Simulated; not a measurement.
# Thickness series of a TaN/AlN/TaC junction, part 2 of 6

Aim: the conductance of TaN/AlN/TaC junctions as the barrier thickens. The lower electrode is TaN rock salt(111), the upper one TaC rock salt(111); the barrier is AlN wurtzite(0001) (whole bilayers). In the first transport cell, after relaxation, the nearest pair of electrode and barrier is N–Al at 2.54 Å, at a slant, at the lower face and Ta–N at 2.11 Å, along the normal, at the upper one. All share a net of side 3.125 Å, which strains the lower electrode by +0.0 %, the upper one by -1.4 % and the barrier by -0.2 %, against typed lattice constants near PBE's. The first steps treat the bulk electrodes alone.

PBE DFT, plane waves, PAW files (the session's first sound run).

So far: Starting point; Layer spacing of the electrode, electrode TaN rock salt(111).

### Step 3. Layer spacing of the electrode, electrode TaC rock salt(111)

System of this step: TaC. Symmetry: R-3m, No. 166, trigonal system. The conventional cell has a = 3.125 Å, b = 3.125 Å, c = 7.833 Å, α = 90.00°, β = 90.00°, γ = 120.00°. Ta has 6 C at 2.23 Å nearest. Nearest to C lie 6 Ta at 2.23 Å. Farther neighbours are not listed.

The electrode is held to the junction's net and relaxed along the normal; its spacing is used for the ideal lead layers.

input.yaml

```yaml
crystal:
  lattice:
    - [3.125, 0.0, 0.0]
    - [-1.5625, 2.7063293868, 0.0]
    - [0.0, 0.0, 7.8330401381]
  atoms:
    - { symbol: Ta, position: [0.0, 0.0, 0.0] }
    - { symbol: C, position: [0.3333333333, 0.6666666667, 0.1666666667] }
    - { symbol: Ta, position: [0.6666666667, 0.3333333333, 0.3333333333] }
    - { symbol: C, position: [0.0, 0.0, 0.5] }
    - { symbol: Ta, position: [0.3333333333, 0.6666666667, 0.6666666667] }
    - { symbol: C, position: [0.6666666667, 0.3333333333, 0.8333333333] }
kpoints:
  mp_grid: { grid: [12, 12, 4] }
scf:
  occupations: { method: fermi_dirac, width: 0.1 }
  max_iter: 150
hamiltonian:
  xc: pbe
relax:
  f_tol: 0.01
  max_steps: 40
  cell: { fix: [a, b, angles] }
```

Command:

```console
dft run input.yaml --threads 4 --pin off --max-ram 12288MiB --backend cpu --events-out ev --progress --plain --runs-dir out
```

Numbers of over 12 decimals in the logs are rounded to 6 here.

What it wrote:

```text
[...]
Crystal: 6 atoms, lattice volume = 66.246 Å³
Basis set: ecut = 420 eV, 1275 PW (Γ), exchange–correlation on 48×48×108 points (8 copies of the dense FFT grid, shifted against one another)
Bands: 32, of which v1, the nominal top of the filled ones, is band 26 counted from 1 (25 counted from 0)
Symmetry: 36 space group operations
[...]
k-points: 69 of 576
[...]
SCF iter   1: F=—  HF=-30553.149976 eV  |F-HF|=—  |Δ(HF+E_count)|=         —  Δρ=1.93e-3  dr2=1.71e-3  ethr=1.77e-3  ⟨swp⟩=5.3  Hψ=9008  notcnv=0
[...]
SCF iter   6: F=-30553.150022 eV  HF=-30553.150022 eV  |F-HF|=1.62e-9  |Δ(HF+E_count)|=   3.00e-9  Δρ=2.99e-6  dr2=3.82e-9  ethr=1.96e-10  ⟨swp⟩=4.0  Hψ=6772  notcnv=0
SCF 1 converged in 6 iterations: F = -30553.150022 eV  dr2 = 3.82e-9
[...]
relax step   1: F+E_penalty+E_count = -30553.15002167 eV  Δ(F+E_penalty+E_count) = +0.000e0 eV  max|allowed force component| = 4.564e-27 eV/Å  Δτ_max = 0.0000 Å  P = +5.056 GPa  Ω = 66.246 Å³  fix = [a, b, alpha, beta, gamma]  reactions: a +7.982, b +7.982 GPa  (6 SCF iters, dr2 threshold 1.00e-7 eV, accepted)
Crystal: 6 atoms, lattice volume = 66.067 Å³
[...]
SCF iter   4: F=-30553.150355 eV  HF=-30553.150355 eV  |F-HF|=1.78e-9  |Δ(HF+E_count)|=   5.27e-7  Δρ=8.40e-6  dr2=3.45e-8  ethr=1.18e-9  ⟨swp⟩=4.5  Hψ=7451  notcnv=0
SCF 2 converged in 4 iterations: F = -30553.150355 eV  dr2 = 3.45e-8
relax step   2: F+E_penalty+E_count = -30553.15035527 eV  Δ(F+E_penalty+E_count) = -3.336e-4 eV  max|allowed force component| = 2.442e-26 eV/Å  Δτ_max = 0.0000 Å  P = +5.995 GPa  Ω = 66.067 Å³  energy of the carried Pulay correction = +3.410e-4 eV  fix = [a, b, alpha, beta, gamma]  (4 SCF iters, dr2 threshold 6.00e-7 eV, rejected (line search))
Crystal: 6 atoms, lattice volume = 66.157 Å³
[...]
SCF iter   6: F=-30553.150412 eV  HF=-30553.150412 eV  |F-HF|=1.46e-11  |Δ(HF+E_count)|=  7.28e-12  Δρ=1.48e-7  dr2=1.14e-11  ethr=1.00e-12  ⟨swp⟩=4.8  Hψ=7281  notcnv=0
SCF 3 converged in 6 iterations: F = -30553.150412 eV  dr2 = 1.14e-11
relax step   3: F+E_penalty+E_count = -30553.15041153 eV  Δ(F+E_penalty+E_count) = -3.899e-4 eV  max|allowed force component| = 5.901e-28 eV/Å  Δτ_max = 0.0000 Å  P = +5.519 GPa  Ω = 66.157 Å³  energy of the carried Pulay correction = +1.687e-4 eV  fix = [a, b, alpha, beta, gamma]  reactions: a +8.280, b +8.280 GPa  (6 SCF iters, accepted)
[...]
SCF iter   3: F=-30553.150230 eV  HF=-30553.150230 eV  |F-HF|=3.27e-11  |Δ(HF+E_count)|=   4.35e-9  Δρ=4.83e-7  dr2=2.40e-11  ethr=1.00e-12  ⟨swp⟩=3.0  Hψ=8957  notcnv=0
SCF 4 converged in 3 iterations: F = -30553.150230 eV  dr2 = 2.40e-11
relax step   4: F+E_penalty+E_count = -30553.15022960 eV  Δ(F+E_penalty+E_count) = +1.819e-4 eV  max|allowed force component| = 9.392e-28 eV/Å  Δτ_max = 0.0000 Å  P = +5.516 GPa  Ω = 66.157 Å³  fix = [a, b, alpha, beta, gamma]  reactions: a +8.278, b +8.278 GPa  stress off target by 8.73e-3 GPa on what of the cell is left free  SCF on the basis re-selected at this cell (its energy is not comparable with the rows above)  (3 SCF iters)
[...]
SCF converged after 3 iterations
Free energy (F): -30553.150230 eV
[...]
Internal energy: -30553.091426 eV  (E = F + TS)
E sigma→0 (E₀):  -30553.120828 eV
Entropy (-TS):   -0.058803 eV (-9.801 meV/atom)
Fermi energy:    20.072899 eV
[...]
--- Stress (GPa, compression-positive) ---
        8.278476       0.000000       0.000000
       -0.000000       8.278476      -0.000000
        0.000000      -0.000000      -0.008732
  P = ⅓ Tr σ = 5.5161 GPa (55.161 kbar)
--- Relaxed structure (3 steps of the walk, 2 accepted, 1 SCFs on fresh bases) ---
[...]
cell:  # Å, volume = 66.1574 Å³
    - [3.125000, 0, 0]
    - [-1.562500, 2.706329, 0]
    - [0, 0, 7.822535]
  atoms:
    - { symbol: Ta, position: [0, 0, 0] }
    - { symbol: C, position: [0.333333, 0.666667, 0.166667] }
    - { symbol: Ta, position: [0.666667, 0.333333, 0.333333] }
    - { symbol: C, position: [0, 0, 0.5] }
    - { symbol: Ta, position: [0.333333, 0.666667, 0.666667] }
    - { symbol: C, position: [0.666667, 0.333333, 0.833333] }
```

Wall time 12 s (4 threads of Arm Neoverse V1, shared host); peak memory 0.45 GiB.

The steps of the relaxation:

```tsv
step	energy less that of the first step (eV)	largest force component (eV/Å)	pressure (GPa)	volume (Å³)
1	0.0000	0.0000	5.06	66.25
2	-0.0003	0.0000	5.99	66.07
3	-0.0004	0.0000	5.52	66.16
4*	-0.0002	0.0000	5.52	66.16
```

Relaxation steps marked * repeat the geometry before them on a plane-wave basis chosen anew for their cell, so energy and pressure can jump there. Relaxation step 2 was tried and not accepted.

The run keeps the 36 symmetry operations that it works with, so distortions that break them were not tested.

```tsv
conventional cell, symmetrised	before	after	change
a (Å)	3.125	3.125	-0.0 %
b (Å)	3.125	3.125	-0.0 %
c (Å)	7.833	7.823	-0.1 %
volume (Å³/atom)	11.04	11.03	-0.1 %
```

The relaxed structure:

```cif
data_structure
_symmetry_space_group_name_H-M 'P 1'
_symmetry_Int_Tables_number 1
_cell_length_a 3.1250
_cell_length_b 3.1250
_cell_length_c 7.8225
_cell_angle_alpha 90.000
_cell_angle_beta 90.000
_cell_angle_gamma 120.000
_cell_volume 66.16
loop_
_atom_site_label
_atom_site_type_symbol
_atom_site_fract_x
_atom_site_fract_y
_atom_site_fract_z
_atom_site_occupancy
Ta1 Ta 0.00000 0.00000 0.00000 1
C2 C 0.33333 0.66667 0.16667 1
Ta3 Ta 0.66667 0.33333 0.33333 1
C4 C 0.00000 0.00000 0.50000 1
Ta5 Ta 0.33333 0.66667 0.66667 1
C6 C 0.66667 0.33333 0.83333 1
```

Numbers from this step:

- free energy: -30553.1502 eV
- Fermi energy: 20.07 eV
- pressure: 5.516 GPa

The cell shrank by 0.1 % in volume.

### Step 4. Relaxation

System of this step: TaN/AlN/TaC. The cell holds 16 atoms: 4 Ta, 6 N, 4 Al and 2 C. Its edges and angles: a = 3.125 Å, b = 3.125 Å, c = 35.323 Å, α = 90.0°, β = 90.0°, γ = 120.0°. Vacuum lies along c.

Tunnelling depends exponentially on distance, so the interfaces are relaxed first. A short slab in vacuum serves: only the barrier and the layers next to it are taken over, and later cells can add or drop layers in the barrier's middle. The dipole correction removes the field that unlike faces would set up across the vacuum.

input.yaml

```yaml
crystal:
  lattice:
    - [3.125, 0.0, 0.0]
    - [-1.5625, 2.7063293868, 0.0]
    - [0.0, 0.0, 35.3227182502]
  atoms:
    - { symbol: Ta, position: [0.33333333, 0.66666667, 0.226483136] }
    - { symbol: "N", position: [0.66666667, 0.33333333, 0.2626089465] }
    - { symbol: Ta, position: [0.0, 0.0, 0.298734757] }
    - { symbol: "N", position: [0.33333333, 0.66666667, 0.3348605675] }
    - { symbol: "N", position: [0.66666667, 0.33333333, 0.3660019987] }
    - { symbol: Al, position: [0.0, 0.0, 0.3827906948] }
    - { symbol: "N", position: [0.0, 0.0, 0.4371405416] }
    - { symbol: Al, position: [0.66666667, 0.33333333, 0.4539292377] }
    - { symbol: "N", position: [0.66666667, 0.33333333, 0.5082790846] }
    - { symbol: Al, position: [0.0, 0.0, 0.5250677807] }
    - { symbol: "N", position: [0.0, 0.0, 0.5794176275] }
    - { symbol: Al, position: [0.66666667, 0.33333333, 0.5962063236] }
    - { symbol: Ta, position: [0.0, 0.0, 0.6626386456] }
    - { symbol: C, position: [0.33333333, 0.66666667, 0.6995980518] }
    - { symbol: Ta, position: [0.66666667, 0.33333333, 0.7365574579] }
    - { symbol: C, position: [0.0, 0.0, 0.773516864] }
kpoints:
  mp_grid: { grid: [8, 8, 1] }
scf:
  occupations: { method: fermi_dirac, width: 0.1 }
  max_iter: 150
hamiltonian:
  xc: pbe
efield:
  axis: 3
  dipole_correction: true
relax:
  f_tol: 0.04
  max_steps: 60
output:
  forces: true
```

What it wrote:

```text
[...]
Crystal: 16 atoms, lattice volume = 298.734 Å³
Basis set: ecut = 420 eV, 5771 PW (Γ), exchange–correlation on 48×48×480 points (8 copies of the dense FFT grid, shifted against one another)
Bands: 67, of which v1, the nominal top of the filled ones, is band 51 counted from 1 (50 counted from 0)
Symmetry: 6 space group operations
[...]
k-points: 10 of 64 (time reversal used)
[...]
SCF iter   1: F=—  HF=-44689.431208 eV  |F-HF|=—  |Δ(HF+E_count)|=         —  Δρ=1.95e-2  dr2=2.46e1  ethr=1.77e-3  p=-0.014 e·Å  D=-8.36e-3 V/Å  ΔV_dip=0.30 eV  dr2_dipole=2.71e1  V_vac-E_F(+/−)=6.09/5.80 eV  ⟨swp⟩=8.5  Hψ=3478  notcnv=0  defer=17
efield: sawtooth ramp at fractional position 0.9500 (placed from the atoms, in the widest stretch of the axis that holds none; the zero of the levels goes with the place), width 0.1000; the density the first Hamiltonian is built on has a dipole p = -0.014 e·Å; the dipole correction subtracts the counter field D = -8.36e-3 V/Å, which shifts the + side's vacuum level by +0.30 eV against the − side's; the planar-averaged density in the ramp window peaks in size at 6.3e-5 e/Å³
[...]
SCF iter   2: F=—  HF=-44689.088636 eV  |F-HF|=—  |Δ(HF+E_count)|=   3.43e-1  Δρ=9.79e-3  dr2=7.63e-1  ethr=1.77e-3  p=-0.070 e·Å  D=-4.22e-2 V/Å  ΔV_dip=1.49 eV  dr2_dipole=3.43e-2  V_vac-E_F(+/−)=6.39/4.90 eV  ⟨swp⟩=2.7  Hψ=922  notcnv=0  defer=36
[...]
SCF iter   8: F=-44689.066874 eV  HF=-44689.066878 eV  |F-HF|=4.29e-6  |Δ(HF+E_count)|=   2.88e-6  Δρ=4.48e-5  dr2=1.13e-5  ethr=3.92e-8  p=-0.081 e·Å  D=-4.90e-2 V/Å  ΔV_dip=1.73 eV  dr2_dipole=5.40e-7  V_vac-E_F(+/−)=6.64/4.91 eV  ⟨swp⟩=4.0  Hψ=2857  notcnv=0
SCF 1 converged in 8 iterations: F = -44689.066874 eV  dr2 = 1.13e-5
[...]
relax step   1: F+E_penalty+E_count = -44689.06687363 eV  Δ(F+E_penalty+E_count) = +0.000e0 eV  max|allowed force component| = 7.262e0 eV/Å  Δτ_max = 0.0000 Å  (8 SCF iters, dr2 threshold 4.00e-5 eV, accepted)
[...]
SCF iter   1: F=—  HF=-44691.850195 eV  |F-HF|=—  |Δ(HF+E_count)|=         —  Δρ=1.56e-2  dr2=2.53e0  ethr=2.39e-3  p=-0.081 e·Å  D=-4.90e-2 V/Å  ΔV_dip=1.73 eV  dr2_dipole=4.75e-2  V_vac-E_F(+/−)=6.92/5.18 eV  ⟨swp⟩=1.1  Hψ=2502  notcnv=0  defer=17
efield: sawtooth ramp at fractional position 0.9500 (handed on by an earlier solve), width 0.1000; the density the first Hamiltonian is built on has a dipole p = -0.081 e·Å; the dipole correction subtracts the counter field D = -4.90e-2 V/Å, which shifts the + side's vacuum level by +1.73 eV against the − side's; the planar-averaged density in the ramp window peaks in size at 4.9e-6 e/Å³
[...]
SCF iter   2: F=—  HF=-44691.693478 eV  |F-HF|=—  |Δ(HF+E_count)|=   1.57e-1  Δρ=1.20e-2  dr2=6.12e-1  ethr=2.39e-3  p=-0.085 e·Å  D=-5.15e-2 V/Å  ΔV_dip=1.82 eV  dr2_dipole=3.10e-4  V_vac-E_F(+/−)=6.69/4.87 eV  ⟨swp⟩=2.5  Hψ=1058  notcnv=0  defer=17
[...]
SCF iter   9: F=-44691.599312 eV  HF=-44691.599356 eV  |F-HF|=4.39e-5  |Δ(HF+E_count)|=   8.87e-6  Δρ=8.55e-5  dr2=4.48e-5  ethr=9.80e-8  p=-0.087 e·Å  D=-5.25e-2 V/Å  ΔV_dip=1.85 eV  dr2_dipole=6.60e-6  V_vac-E_F(+/−)=6.78/4.93 eV  ⟨swp⟩=3.5  Hψ=2496  notcnv=0
SCF 2 converged in 9 iterations: F = -44691.599312 eV  dr2 = 4.48e-5
relax step   2: F+E_penalty+E_count = -44691.59931173 eV  Δ(F+E_penalty+E_count) = -2.532e0 eV  max|allowed force component| = 5.113e0 eV/Å  Δτ_max = 0.1948 Å  (9 SCF iters, dr2 threshold 1.00e-4 eV, accepted)
[...]
SCF iter   8: F=-44692.974199 eV  HF=-44692.974239 eV  |F-HF|=3.92e-5  |Δ(HF+E_count)|=   1.38e-5  Δρ=8.45e-5  dr2=4.59e-5  ethr=9.80e-8  p=-0.091 e·Å  D=-5.50e-2 V/Å  ΔV_dip=1.94 eV  dr2_dipole=6.90e-6  V_vac-E_F(+/−)=6.90/4.96 eV  ⟨swp⟩=3.6  Hψ=2540  notcnv=0
SCF 3 converged in 8 iterations: F = -44692.974199 eV  dr2 = 4.59e-5
relax step   3: F+E_penalty+E_count = -44692.97419938 eV  Δ(F+E_penalty+E_count) = -1.375e0 eV  max|allowed force component| = 1.558e0 eV/Å  Δτ_max = 0.1949 Å  (8 SCF iters, dr2 threshold 1.00e-4 eV, accepted)
[... from here on, the SCF cycles and remarks between the steps are left out ...]
relax step   4: F+E_penalty+E_count = -44693.60294971 eV  Δ(F+E_penalty+E_count) = -6.288e-1 eV  max|allowed force component| = 8.130e-1 eV/Å  Δτ_max = 0.1947 Å  (9 SCF iters, dr2 threshold 1.00e-4 eV, accepted)
relax step   5: F+E_penalty+E_count = -44693.88497536 eV  Δ(F+E_penalty+E_count) = -2.820e-1 eV  max|allowed force component| = 3.860e-1 eV/Å  Δτ_max = 0.2000 Å  (8 SCF iters, dr2 threshold 6.14e-5 eV, accepted)
relax step   6: F+E_penalty+E_count = -44694.05307673 eV  Δ(F+E_penalty+E_count) = -1.681e-1 eV  max|allowed force component| = 3.498e-1 eV/Å  Δτ_max = 0.2000 Å  (8 SCF iters, dr2 threshold 3.36e-5 eV, accepted)
relax step   7: F+E_penalty+E_count = -44694.07952701 eV  Δ(F+E_penalty+E_count) = -2.645e-2 eV  max|allowed force component| = 1.200e0 eV/Å  Δτ_max = 0.2000 Å  (8 SCF iters, dr2 threshold 2.76e-5 eV, accepted)
relax step   8: F+E_penalty+E_count = -44694.14136617 eV  Δ(F+E_penalty+E_count) = -6.184e-2 eV  max|allowed force component| = 2.231e-1 eV/Å  Δτ_max = 0.2000 Å  (8 SCF iters, dr2 threshold 1.00e-4 eV, accepted)
relax step   9: F+E_penalty+E_count = -44694.15336379 eV  Δ(F+E_penalty+E_count) = -1.200e-2 eV  max|allowed force component| = 1.095e-1 eV/Å  Δτ_max = 0.1133 Å  (9 SCF iters, dr2 threshold 3.11e-6 eV, accepted)
relax step  10: F+E_penalty+E_count = -44694.15514996 eV  Δ(F+E_penalty+E_count) = -1.786e-3 eV  max|allowed force component| = 1.331e-1 eV/Å  Δτ_max = 0.0148 Å  (8 SCF iters, accepted)
relax step  11: F+E_penalty+E_count = -44694.17596381 eV  Δ(F+E_penalty+E_count) = -2.081e-2 eV  max|allowed force component| = 2.256e-1 eV/Å  Δτ_max = 0.1971 Å  (9 SCF iters, dr2 threshold 4.27e-6 eV, accepted)
relax step  12: F+E_penalty+E_count = -44694.29440109 eV  Δ(F+E_penalty+E_count) = -1.184e-1 eV  max|allowed force component| = 6.424e-1 eV/Å  Δτ_max = 0.1926 Å  (6 SCF iters, dr2 threshold 5.09e-5 eV, accepted)
relax step  13: F+E_penalty+E_count = -44694.49875866 eV  Δ(F+E_penalty+E_count) = -2.044e-1 eV  max|allowed force component| = 7.109e-1 eV/Å  Δτ_max = 0.1948 Å  (8 SCF iters, dr2 threshold 1.00e-4 eV, accepted)
relax step  14: F+E_penalty+E_count = -44694.48420942 eV  Δ(F+E_penalty+E_count) = +1.455e-2 eV  max|allowed force component| = 9.015e-1 eV/Å  Δτ_max = 0.0865 Å  (7 SCF iters, dr2 threshold 1.00e-4 eV, rejected (line search))
relax step  15: F+E_penalty+E_count = -44694.55545940 eV  Δ(F+E_penalty+E_count) = -5.670e-2 eV  max|allowed force component| = 1.450e-1 eV/Å  Δτ_max = 0.0431 Å  (10 SCF iters, accepted)
relax step  16: F+E_penalty+E_count = -44694.56406330 eV  Δ(F+E_penalty+E_count) = -8.604e-3 eV  max|allowed force component| = 1.136e-1 eV/Å  Δτ_max = 0.0985 Å  (9 SCF iters, accepted)
relax step  17: F+E_penalty+E_count = -44694.58008851 eV  Δ(F+E_penalty+E_count) = -1.603e-2 eV  max|allowed force component| = 1.115e-1 eV/Å  Δτ_max = 0.1463 Å  (10 SCF iters, accepted)
relax step  18: F+E_penalty+E_count = -44694.61192502 eV  Δ(F+E_penalty+E_count) = -3.184e-2 eV  max|allowed force component| = 1.657e-1 eV/Å  Δτ_max = 0.1962 Å  (8 SCF iters, dr2 threshold 7.62e-6 eV, accepted)
relax step  19: F+E_penalty+E_count = -44694.66426392 eV  Δ(F+E_penalty+E_count) = -5.234e-2 eV  max|allowed force component| = 3.100e-1 eV/Å  Δτ_max = 0.1951 Å  (7 SCF iters, dr2 threshold 2.64e-5 eV, accepted)
relax step  20: F+E_penalty+E_count = -44694.76384752 eV  Δ(F+E_penalty+E_count) = -9.958e-2 eV  max|allowed force component| = 5.593e-1 eV/Å  Δτ_max = 0.1950 Å  (7 SCF iters, dr2 threshold 9.61e-5 eV, accepted)
relax step  21: F+E_penalty+E_count = -44694.98009371 eV  Δ(F+E_penalty+E_count) = -2.162e-1 eV  max|allowed force component| = 9.657e-1 eV/Å  Δτ_max = 0.1963 Å  (7 SCF iters, dr2 threshold 1.00e-4 eV, accepted)
relax step  22: F+E_penalty+E_count = -44695.37556306 eV  Δ(F+E_penalty+E_count) = -3.955e-1 eV  max|allowed force component| = 1.307e0 eV/Å  Δτ_max = 0.1938 Å  (7 SCF iters, dr2 threshold 1.00e-4 eV, accepted)
relax step  23: F+E_penalty+E_count = -44695.81568473 eV  Δ(F+E_penalty+E_count) = -4.401e-1 eV  max|allowed force component| = 1.003e0 eV/Å  Δτ_max = 0.1943 Å  (7 SCF iters, dr2 threshold 1.00e-4 eV, accepted)
relax step  24: F+E_penalty+E_count = -44696.10254526 eV  Δ(F+E_penalty+E_count) = -2.869e-1 eV  max|allowed force component| = 1.130e0 eV/Å  Δτ_max = 0.1948 Å  (7 SCF iters, dr2 threshold 1.00e-4 eV, accepted)
relax step  25: F+E_penalty+E_count = -44696.08671693 eV  Δ(F+E_penalty+E_count) = +1.583e-2 eV  max|allowed force component| = 1.047e0 eV/Å  Δτ_max = 0.1945 Å  (7 SCF iters, dr2 threshold 1.00e-4 eV, rejected (line search))
relax step  26: F+E_penalty+E_count = -44696.18376271 eV  Δ(F+E_penalty+E_count) = -8.122e-2 eV  max|allowed force component| = 1.818e-1 eV/Å  Δτ_max = 0.0931 Å  (10 SCF iters, accepted)
relax step  27: F+E_penalty+E_count = -44696.19542347 eV  Δ(F+E_penalty+E_count) = -1.166e-2 eV  max|allowed force component| = 2.633e-1 eV/Å  Δτ_max = 0.0968 Å  (9 SCF iters, dr2 threshold 2.07e-6 eV, accepted)
relax step  28: F+E_penalty+E_count = -44696.20074440 eV  Δ(F+E_penalty+E_count) = -5.321e-3 eV  max|allowed force component| = 3.526e-2 eV/Å  Δτ_max = 0.0316 Å  (7 SCF iters, dr2 threshold 4.33e-6 eV, accepted)
[...]
SCF iter   4: F=-44696.200745 eV  HF=-44696.200745 eV  |F-HF|=6.31e-8  |Δ(HF+E_count)|=   5.02e-9  Δρ=2.67e-6  dr2=7.45e-8  ethr=9.80e-11  p=-0.097 e·Å  D=-5.89e-2 V/Å  ΔV_dip=2.08 eV  dr2_dipole=2.37e-8  V_vac-E_F(+/−)=6.85/4.78 eV  ⟨swp⟩=3.7  Hψ=2770  notcnv=0
SCF 29 converged in 4 iterations: F = -44696.200745 eV  dr2 = 7.45e-8
relax step  29: F+E_penalty+E_count = -44696.20074510 eV  Δ(F+E_penalty+E_count) = -6.998e-7 eV  max|allowed force component| = 3.553e-2 eV/Å  Δτ_max = 0.0000 Å  (4 SCF iters, accepted)
SCF converged after 4 iterations
Free energy (F): -44696.200745 eV
[...]
Internal energy: -44696.079412 eV  (E = F + TS)
E sigma→0 (E₀):  -44696.140079 eV
Entropy (-TS):   -0.121333 eV (-7.583 meV/atom)
Fermi energy:    5.977104 eV
Dipole field:    D = -0.059039 V/Å  (p = -0.097467 e·Å, saw-weighted, corrected)
Work function:   Φ+ = 6.8577 eV   Φ− = 4.7723 eV
Levels:          The Fermi level and band energies are counted from a zero that moves with the ramp; work functions are not
[...]
--- Forces (eV/Å), atoms counted from 1 ---
  atom   1  Ta    -0.00000000     0.00000000    -0.00277983
  atom   2  N      0.00000000    -0.00000000     0.01643900
  atom   3  Ta    -0.00000000     0.00000000    -0.00329416
  atom   4  N      0.00000000     0.00000000     0.01013228
  atom   5  N     -0.00000000     0.00000000     0.02321673
  atom   6  Al     0.00000000    -0.00000000    -0.03552336
  atom   7  N     -0.00000000     0.00000000    -0.01696661
  atom   8  Al    -0.00000000     0.00000000     0.00746618
  atom   9  N      0.00000000    -0.00000000    -0.03393321
  atom  10  Al     0.00000000    -0.00000000     0.02381283
  atom  11  N      0.00000000    -0.00000000    -0.02134711
  atom  12  Al    -0.00000000     0.00000000     0.03035398
  atom  13  Ta    -0.00000000     0.00000000     0.00340431
  atom  14  C      0.00000000    -0.00000000     0.00470914
  atom  15  Ta    -0.00000000     0.00000000     0.00018217
  atom  16  C     -0.00000000     0.00000000    -0.00581794
  max |Σ_I F_I| component: 5.44e-5 eV/Å
--- Relaxed structure (29 steps of the walk, 27 accepted, 0 SCFs on fresh bases) ---
  F+E_penalty+E_count = -44696.20074510 eV   max|allowed force component| = 3.553e-2 eV/Å
  atoms:
    - { symbol: Ta, position: [0.333333, 0.666667, 0.220369] }
    - { symbol: N, position: [0.666667, 0.333333, 0.253050] }
    - { symbol: Ta, position: [-4.195240741702755e-17, 3.4694469519536154e-17, 0.288641] }
    - { symbol: N, position: [0.333333, 0.666667, 0.321818] }
    - { symbol: N, position: [0.666667, 0.333333, 0.389618] }
    - { symbol: Al, position: [-4.2143832214462205e-17, 3.469446951953628e-17, 0.372240] }
    - { symbol: N, position: [-2.7795267178949923e-17, 3.469446951953623e-17, 0.460891] }
    - { symbol: Al, position: [0.666667, 0.333333, 0.443604] }
    - { symbol: N, position: [0.666667, 0.333333, 0.532125] }
    - { symbol: Al, position: [-4.2004704311429147e-17, 3.4694469519536247e-17, 0.514849] }
    - { symbol: N, position: [-2.8063164744206586e-17, 3.469446951953618e-17, 0.602528] }
    - { symbol: Al, position: [0.666667, 0.333333, 0.586135] }
    - { symbol: Ta, position: [-3.784844465009787e-17, 3.4694469519536444e-17, 0.662356] }
    - { symbol: C, position: [0.333333, 0.666667, 0.693499] }
    - { symbol: Ta, position: [0.666667, 0.333333, 0.737048] }
    - { symbol: C, position: [-4.126786129307593e-17, 3.469446951953611e-17, 0.765060] }
```

Wall time 2.8 min (4 threads); peak memory 0.8 GiB.

(Continued in part 3 of 6.)

[Logs are printed without paths, hosts, clocks, repeated set-up lines and the standing remarks that a program may print on its own settings, such as how far it seeks lower states.]

[Hosts, paths, dates, database ids (printed as entryN), source tags and the programs' standing remarks are cut or masked in the printed files.]
